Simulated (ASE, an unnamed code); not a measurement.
# Convergence of a linear-scaling basis for zinc-blende AlAs, an end member of the AlAs–AlP series (64 atoms), part 2 of 2

Wanted: errors and times of a linear-scaling basis for zinc-blende AlAs, an end member of the AlAs–AlP series (64 atoms). A setting counts as converged where the r.m.s. difference of forces stays under 1 % of the r.m.s. force.

unnamed code; Kohn-Sham DFT, PBE, PAW (set soft_2), plane waves.

The cell: 32 Al and 32 As. Sampling is at Γ alone, for a cell whose shortest periodic width is 11 Å.

So far. Step 3 (Support functions low): Forces differ from the reference by 0.19 meV/Å r.m.s., 0.019 % of their size, well within a tolerance of 1 %; the energy by -0.69 meV/atom. It took 2.4 min and 10 cycles; the reference's time can't be set against it, since the two runs asked for unlike analyses. Step 4 (Support functions medium): Forces differ from the reference by 0.19 meV/Å r.m.s., 0.018 % of their size, well within a tolerance of 1 %; the energy by -0.69 meV/atom.

**6. Support functions medium, radius 4.1 Å**

Level of this step: Kohn-Sham DFT, PBE, PAW (set soft_2), localised support functions (medium) (unnamed code).

The radius confines each support function; a larger one gives more freedom and more work per atom.

File input.yaml:

```yaml
crystal:
  lattice:
    - [11.322, 0.0, 0.0]
    - [0.0, 11.322, 0.0]
    - [0.0, 0.0, 11.322]
  atoms:
    [... the 64 atom lines of step 2 ...]
kpoints:
  mp_grid: { grid: [1, 1, 1] }
hamiltonian:
  xc: pbe
scf:
  occupations: { method: gaussian, width: 0.05 }
  eigensolver: { kind: { support_functions: { accuracy: medium, radius: 4.1 } } }
  max_iter: 150
output:
  forces: true
  eigenvalues: true
```

On the command line:

```
> dft run input.yaml --threads 4 --pin off --max-ram 8192MiB --backend cpu --events-out ev --progress --plain --runs-dir out
```

Numbers of over 12 decimals in the logs are rounded to 6 here.

Output:

```text
[...]
Crystal: 64 atoms, lattice volume = 1451.341 Å³
Basis set: ecut = 420 eV, 28353 PW (Γ), exchange–correlation on 160×160×160 points (8 copies of the dense FFT grid, shifted against one another)
Bands: 346, of which v1, the nominal top of the filled ones, is band 288 counted from 1 (287 counted from 0)
Symmetry: 1 space group operations
k-points: 1
[...]
SCF iter   1: F=—  HF=-172593.716403 eV  |F-HF|=—  |Δ(HF+E_count)|=         —  Δρ=3.10e-2  dr2=1.46e1  ethr=1.00e-1
[...]
SCF iter  12: F=—  HF=-172617.570704 eV  |F-HF|=—  |Δ(HF+E_count)|=   1.19e-3  Δρ=8.14e-6  dr2=1.33e-6  ethr=1.95e-10  κ⁻¹=1.4e-6(r=7)
SCF iter  13: F=-172617.571685 eV  HF=-172617.571685 eV  |F-HF|=9.37e-8  |Δ(HF+E_count)|=   9.81e-4  Δρ=1.49e-6  dr2=3.02e-8  ethr=1.95e-10
SCF 1 converged in 13 iterations: F = -172617.590843 eV  dr2 = 3.02e-8
[...]
SCF converged after 13 iterations
[...]
Free energy (F): -172617.590843 eV
[...]
Internal energy: -172617.590843 eV  (E = F + TS)
E sigma→0 (E₀):  -172617.590843 eV
Fermi energy:    7.151102 eV
[...]
Σ components = -172617.590843   (vs F -172617.590843, Δ=0.00e0)
--- Forces (eV/Å), atoms counted from 1 ---
  atom   1  Al    -1.27497647     0.41267113    -0.12133982
  atom   2  As    -0.23287197     1.91119461    -0.88357688
  atom   3  Al     1.12970998    -0.81137147     0.46553449
  atom   4  As    -0.83678704     0.74685831    -0.05072480
[...]
atom  64  As     1.61259909     1.77224932     1.23981283
  max |Σ_I F_I| component: 5.95e-3 eV/Å
--- Band table (eV) ---
[...]
```

It took 2.7 min on 4 threads of Arm Neoverse N1, shared host; peak memory 2.5 GiB.

Keys that differ from the reference: support_functions.accuracy = "medium", support_functions.radius = 4.1 and scf.max_iter = 150.

Forces differ from the reference by 0.24 meV/Å r.m.s., 0.024 % of their size, well within a tolerance of 1 %; the energy by -0.69 meV/atom. It took 2.7 min and 13 cycles; the reference's time can't be set against it, since the two runs asked for unlike analyses.

**7. Support functions medium, radius 4.4 Å**

The radius confines each support function; a larger one gives more freedom and more work per atom.

input.yaml, the sections that differ from step 6:

```yaml
scf:
  occupations: { method: gaussian, width: 0.05 }
  eigensolver: { kind: { support_functions: { accuracy: medium, radius: 4.4 } } }
  max_iter: 150
# crystal, kpoints, hamiltonian, output: as in step 6
```

Output:

```text
[...]
Crystal: 64 atoms, lattice volume = 1451.341 Å³
Basis set: ecut = 420 eV, 28353 PW (Γ), exchange–correlation on 160×160×160 points (8 copies of the dense FFT grid, shifted against one another)
Bands: 346, of which v1, the nominal top of the filled ones, is band 288 counted from 1 (287 counted from 0)
Symmetry: 1 space group operations
k-points: 1
[...]
SCF iter   1: F=—  HF=-172597.729247 eV  |F-HF|=—  |Δ(HF+E_count)|=         —  Δρ=3.12e-2  dr2=1.51e1  ethr=1.00e-1
[...]
SCF iter  12: F=—  HF=-172617.588373 eV  |F-HF|=—  |Δ(HF+E_count)|=   2.72e-4  Δρ=9.68e-6  dr2=1.93e-6  ethr=2.01e-10  κ⁻¹=1.1e-6(r=7)
SCF iter  13: F=-172617.588584 eV  HF=-172617.588584 eV  |F-HF|=2.70e-7  |Δ(HF+E_count)|=   2.11e-4  Δρ=2.77e-6  dr2=1.38e-7  ethr=2.01e-10
SCF 1 converged in 13 iterations: F = -172617.590846 eV  dr2 = 1.38e-7
[...]
SCF converged after 13 iterations
[...]
Free energy (F): -172617.590846 eV
[...]
Internal energy: -172617.590846 eV  (E = F + TS)
E sigma→0 (E₀):  -172617.590846 eV
Fermi energy:    7.151074 eV
[...]
Σ components = -172617.590846   (vs F -172617.590846, Δ=0.00e0)
--- Forces (eV/Å), atoms counted from 1 ---
  atom   1  Al    -1.27514392     0.41255513    -0.12115918
  atom   2  As    -0.23304586     1.91107811    -0.88354115
  atom   3  Al     1.12959326    -0.81135870     0.46552823
  atom   4  As    -0.83674771     0.74631787    -0.05077802
[...]
atom  64  As     1.61294754     1.77215510     1.23980949
  max |Σ_I F_I| component: 1.56e-3 eV/Å
--- Band table (eV) ---
[...]
```

Elapsed: 3.5 min, on 4 threads; peak memory 2.9 GiB; 13 min of CPU time.

Keys that differ from the reference: support_functions.accuracy = "medium", support_functions.radius = 4.4 and scf.max_iter = 150.

Forces differ from the reference by 0.18 meV/Å r.m.s., 0.018 % of their size, well within a tolerance of 1 %; the energy by -0.69 meV/atom. It took 3.5 min and 13 cycles; the reference's time can't be set against it, since the two runs asked for unlike analyses.

**8. All settings compared**

Differences are against the plane-wave reference (Kohn-Sham DFT, PBE, PAW (set soft_2), plane waves), whose r.m.s. force component is 1.00 eV/Å. Energies are set beside the reference only for runs with its functional, potentials and electron count. Times are for 4 threads of Arm Neoverse N1, shared host. The reference's time includes the DOS, ELF, the stress and grids, which some other runs skip.

```
                                   run  Δ force, r.m.s. (meV/Å)  share of r.m.s. force (%)  Δ energy (meV/atom)  Δ gap (eV)  cycles     time  host memory (GiB)
                             reference                        -                          -                    -           -       8     47 s                1.7
                 support functions low                    0.194                     0.0193               -0.689     -4.0e-4      10  2.4 min                2.7
              support functions medium                    0.186                     0.0185               -0.689     -2.0e-4      13    3 min                2.7
support functions medium, radius 4.1 Å                    0.243                     0.0242               -0.689     -2.0e-4      13  2.7 min                2.5
support functions medium, radius 4.4 Å                    0.181                     0.0181               -0.689     -1.0e-4      13  3.5 min                2.9
```

**9. The reference in detail**

With the settings judged, the reference run is read for its physics.

Length of the force by element:

```
element  coordination  atoms  mean length of the force (eV/Å)  spread  least  most
     Al           all     32                             1.59   0.696  0.488  3.60
     As           all     32                             1.46   0.946  0.250  4.60
```

Löwdin charges by element (they lack the spilled electrons, 0.027 e an atom on average):

```
element  coordination  atoms  mean charge (e)  spread   least    most
     Al           all     32            0.428  0.0165   0.402   0.461
     As           all     32           -0.374  0.0093  -0.405  -0.355
```

States in the cell by windows of 1 eV, zero at the Fermi level; the larger projections on atomic orbitals stand beside the total:

```
from (eV)  to (eV)  total  As p  Al p  Al s  As s
      -14      -13    0.0   0.0   0.0   0.0   0.0
      -13      -12    7.7   0.2   1.2   1.8   4.5
      -12      -11   35.7   0.8   7.9   4.3  22.6
      -11      -10   20.6   0.1   5.0   0.5  14.9
      -10       -7    0.0   0.0   0.0   0.0   0.0
       -7       -6   16.6   9.3   1.5   5.5   0.1
       -6       -5   33.4  17.8   3.0  10.4   1.9
       -5       -4   15.3   9.5   2.7   1.8   1.1
       -4       -3   47.4  28.7  14.7   2.8   1.0
       -3       -2   30.8  21.6   8.7   0.1   0.1
       -2       -1   42.5  32.4   9.5   0.1   0.1
       -1        0    6.0   5.3   0.5   0.0   0.0
        0        1    6.0   0.1   3.9   0.1   1.2
        1        2   27.9   3.0   9.7   9.4   3.5
        2        3   31.9   5.9  11.9   6.1   2.6
        3        4   35.2   7.5  18.5   1.5   0.6
```

The stored curve holds about 256 of the 576 electrons; the rest, give or take the few that broadening carries across the Fermi level, lie in deeper levels below its range.

The levels nearest the highest filled one (over half full), pooled over k-points and spins:

```
level less the highest filled one (eV)  occupation
                                -0.793           2
                                -0.760           2
                                -0.691           2
                                -0.212           2
                                -0.131           2
                                     0           2
                                  1.07           0
                                  1.14           0
                                  1.22           0
                                  1.70           0
                                  1.78           0
                                  1.82           0
```

Valence density in the ac plane at fractional y = 0.002, with atoms of Al within 0.2 Å of it. It is the smooth field of the valence electrons, not physical close to the nuclei.

Ten even steps from '0' (0.02 e/Å³) to '9' (0.27 e/Å³), each cell a mean:
```
23564200001246633465310000124663
56764311012457766676431111345666
44565432234555544466654334566544
12345665556553211245777667775421
00135676567532100124677557864210
00124652235531000012465223653100
00135752235521000012465223652100
11346885466531100123567656653211
34566665555543222345565444554433
67765432223445555666543222345665
35763210011346643576421000135663
13552100000235421265310000124642
35653100000135532476320000124663
66654311011234555776431111245676
34566543222333333455543333566544
12468886554322111224555556775421
01247974455321000012466446864210
00136742245421000001354213653100
00236853256431000002355323653100
12358996566543211113467656764211
34689875444555433334555445555432
67998642112456765665432222345555
46986310001246643575321000124565
22564200000246421365310000023552
```
Columns run along a (11.3 Å), rows up along c (11.3 Å). Atoms in or near the plane, at fractional coordinates: Al at (0.01, 0.00), Al at (0.24, 0.25), Al at (0.00, 0.51), Al at (0.25, 0.74), Al at (0.50, 0.01), Al at (0.75, 0.25), Al at (0.50, 0.51), Al at (0.75, 0.75).

ELF in the ac plane at fractional y = 0.002, with atoms of Al within 0.2 Å of it. It is the smooth field of the valence electrons, not physical close to the nuclei.

Ten even steps from '_' (0.01) to '@' (0.76), each cell a mean:
```
__..--++==..________..--**%%++..__::**++--..________..--++##**..
--++%%%%**==::____..--**%%@@%%++==##%%%%**--..____::==**%%@@@@**
==**%%%%##**==::::--**######**====**##%%##**==::::==##%%%%%%##++
..--++**##%%##++==**%%%%##++--....--++##%%@@%%++++##@@%%##++--::
____::--**####==--**@@%%**--..____..--++##@@##--::++%%%%++--..__
______..--++::__....++**--..________..::==++::__..__==++--..____
____..--++**--__..__--++--..__________::==++--____..==++--..____
..::==++##@@%%--..==####==::..____..::==**%%%%==--++%%##++--..__
--++####%%%%##++==**####**++==::--==**####%%##++==++####****==--
==%%@@%%##++--::::--++**##%%##++==##%%%%##++==::..::==**##%%##++
__--####++::..____..::==**%%##::..--####++::..______..--**##++..
::__==++::..__________::==**::__::__--++--..__________::==++....
..==##**==..__________::==**--..__::****==::________..--++##==..
++%%@@%%##==::..__..::--++##**====%%@@%%**==::____..--++##%%%%**
==**%%%%%%##++--::--==++++++++====**######**++--::==**##%%##**==
..--**##%%@@%%++==**##**++--::....::==**##%%##++++##@@@@##++--..
__..--++##%%++....++##++--..________..--**%%##::..++%%%%++--..__
____..--++==__..__..====::____________..==++::__::__--++--..____
____..--++**::____::****==::__________::==**==__....++**==..____
__::==**%%@@@@++--**%%%%##++--..__..::==**%%%%++--**@@%%**==..__
::++##%%%%@@%%++--==**######**==----++**######++==**%%%%##**==::
++%%@@@@%%##++::....--++##%%%%**==##%%%%##++--::..::==**####**++
::++@@@@##==::______..--++##++....==%%%%++--..______..--++##**--
::..--**==::__________..====......__==++--..__________..--++--__
```
Columns run along a (11.3 Å), rows up along c (11.3 Å). Atoms in or near the plane, at fractional coordinates: Al at (0.01, 0.00), Al at (0.24, 0.25), Al at (0.00, 0.51), Al at (0.25, 0.74), Al at (0.50, 0.01), Al at (0.75, 0.25), Al at (0.50, 0.51), Al at (0.75, 0.75).

Mean Löwdin charges: Al +0.43, As -0.37 e. Charges this small depend on the projection, at times even in sign.

**10. Distances and neighbours**

These statistics describe the geometry on which the runs were made.

Density 3.73 g/cm³, 22.68 Å³ an atom.

Pair distribution functions g(r), in bins of 0.1 Å:

```
r (Å)  total  Al-Al  Al-As  As-As
 2.05   0.00   0.00   0.00   0.00
 2.15   0.12   0.00   0.24   0.00
 2.25   0.67   0.00   1.34   0.00
 2.35   3.36   0.00   6.72   0.00
 2.45   4.23   0.00   8.45   0.00
 2.55   2.70   0.00   5.40   0.00
 2.65   0.73   0.00   1.45   0.00
 2.75   0.23   0.00   0.46   0.00
 2.85   0.00   0.00   0.00   0.00
 2.95   0.00   0.00   0.00   0.00
 3.05   0.00   0.00   0.00   0.00
 3.15   0.00   0.00   0.00   0.00
 3.25   0.00   0.00   0.00   0.00
 3.35   0.00   0.00   0.00   0.00
 3.45   0.00   0.00   0.00   0.00
 3.55   0.00   0.00   0.00   0.00
 3.65   0.04   0.00   0.00   0.17
 3.75   0.36   0.80   0.00   0.64
 3.85   2.01   4.71   0.00   3.33
 3.95   4.16   7.94   0.00   8.68
 4.05   4.54   7.98   0.00  10.20
 4.15   2.04   4.60   0.00   3.55
 4.25   0.34   0.88   0.00   0.50
 4.35   0.09   0.12   0.12   0.00
 4.45   0.31   0.00   0.62   0.00
 4.55   1.74   0.00   3.47   0.00
 4.65   3.21   0.00   6.42   0.00
 4.75   2.85   0.00   5.71   0.00
 4.85   1.39   0.00   2.79   0.00
 4.95   0.23   0.00   0.46   0.00
 5.05   0.04   0.00   0.09   0.00
 5.15   0.00   0.00   0.00   0.00
 5.25   0.00   0.00   0.00   0.00
 5.35   0.00   0.00   0.00   0.00
 5.45   0.25   0.53   0.00   0.45
 5.55   0.75   1.46   0.00   1.53
 5.65   1.08   2.19   0.00   2.12
 5.75   0.99   1.92   0.00   2.06
 5.85   0.31   0.66   0.00   0.59
 5.95   0.38   0.00   0.76   0.00
 6.05   1.24   0.00   2.49   0.00
 6.15   1.83   0.00   3.66   0.00
 6.25   1.62   0.00   3.23   0.00
 6.35   0.56   0.00   1.12   0.00
```

Bonds by pair of elements; cutoffs follow the first minimum of g(r), held within bounds set by covalent radii, and pairs that aren't listed don't count as bonded:

```
pair A-B  cutoff (Å)  bonds  mean length (Å)  spread (Å)  shortest (Å)  B about A  A about B
   Al-As        3.08    128             2.46       0.106          2.16          4          4
```

How many atoms have how many bonded neighbours:

```
element  mean   4
     Al     4  32
     As     4  32
```

Rings of the network by King's shortest-path rule, up to 12 atoms, one path for each pair of neighbours; H, halogens, alkali and alkaline-earth atoms are left out, and the last column divides by all other atoms, bonded or not:

```
ring size (atoms)  rings  per network atom
                6    126              1.97
```

For some of the pairs, g(r) has its first main peak near 4.02 Å (Al-Al), 2.44 Å (Al-As) and 4.01 Å (As-As). With the cutoffs above, all Al atoms have 4 and all As atoms have 4 bonded neighbours. All rings counted have 6 atoms.

The surroundings of Al5, whose charge lies farthest from its element's mean, nearest first, numbered as they follow in the input and with coordinates relative to it.

```
atom      x      y      z  distance (Å)  bonds  Löwdin charge (e)     Fx     Fy  Fz (eV/Å)
 Al5   0.00   0.00   0.00          0.00      4               0.46   2.84   1.96      -1.04
As20  -1.24  -1.26   1.23          2.16      4              -0.41  -1.89  -2.23       3.55
 As2  -1.26   1.35  -1.42          2.33      4              -0.38  -0.23   1.91      -0.88
As24   1.63  -1.35  -1.33          2.50      4              -0.37  -0.77   0.11       0.12
 As6   1.47   1.69   1.39          2.64      4              -0.38   0.44  -2.37      -0.03
 Al1  -2.54  -0.05  -2.86          3.83      4               0.42  -1.28   0.41      -0.12
Al23   0.23  -2.61  -2.87          3.89      4               0.43  -0.41  -0.95       0.66
Al19  -2.67  -2.87   0.11          3.92      4               0.41   0.35   0.50      -1.50
 Al3  -2.74   2.88  -0.03          3.97      4               0.43   1.13  -0.81       0.47
 Al9  -2.71   0.14   2.96          4.02      4               0.43   0.10  -0.67      -1.46
```

The column of bonds counts only the pairs Al-As within 3.08 Å; other neighbours, such as metal atoms beside each other in a compound, aren't counted, and periodic images can show an atom twice.

**11. Summary of results**

| Item | Value |
| --- | --- |
| free energy per atom | -2697.1492 eV/atom |
| density | 3.731 g/cm³ |
| pressure | 3.823 GPa |
| r.m.s. force component | 1.003 eV/Å |
| gap (highest filled to lowest empty level) | 1.071 eV |
| wall time of the 5 DFT runs | 12 min |

In words: Against plane waves at 420 eV, the forces differ by 0.19 meV/Å (0.018 %) with support functions medium. At 64 atoms the fastest of the runs at a preset level, support functions low, takes roughly 3.1 times the time of plane waves (whose run also made extra analyses, so the like-for-like ratio is larger), in 10 SCF cycles against 8. Differences between support functions and plane waves include what basis error the plane-wave run still has.

The highest filled and lowest empty levels differ by 1.07 eV at Γ alone; the mesh holds the band edges only if they fold onto it, so the gap at this level can be narrower or closed, while semilocal functionals tend to narrow gaps against experiment. With the cutoffs above, all Al atoms have 4 and all As atoms have 4 bonded neighbours.

Caveats: The geometry was built by rule, was displaced at random and isn't relaxed at this level: its force components are 1.0 eV/Å r.m.s. The pressure of 3.8 GPa belongs to a cell and atoms that aren't relaxed at this level.

[Logs are printed without paths, hosts, clocks, repeated set-up lines and the standing remarks that a program may print on its own settings, such as how far it seeks lower states.]

[Hosts, paths, dates, database ids (printed as entryN), source tags and the programs' standing remarks are cut or masked in the printed files.]
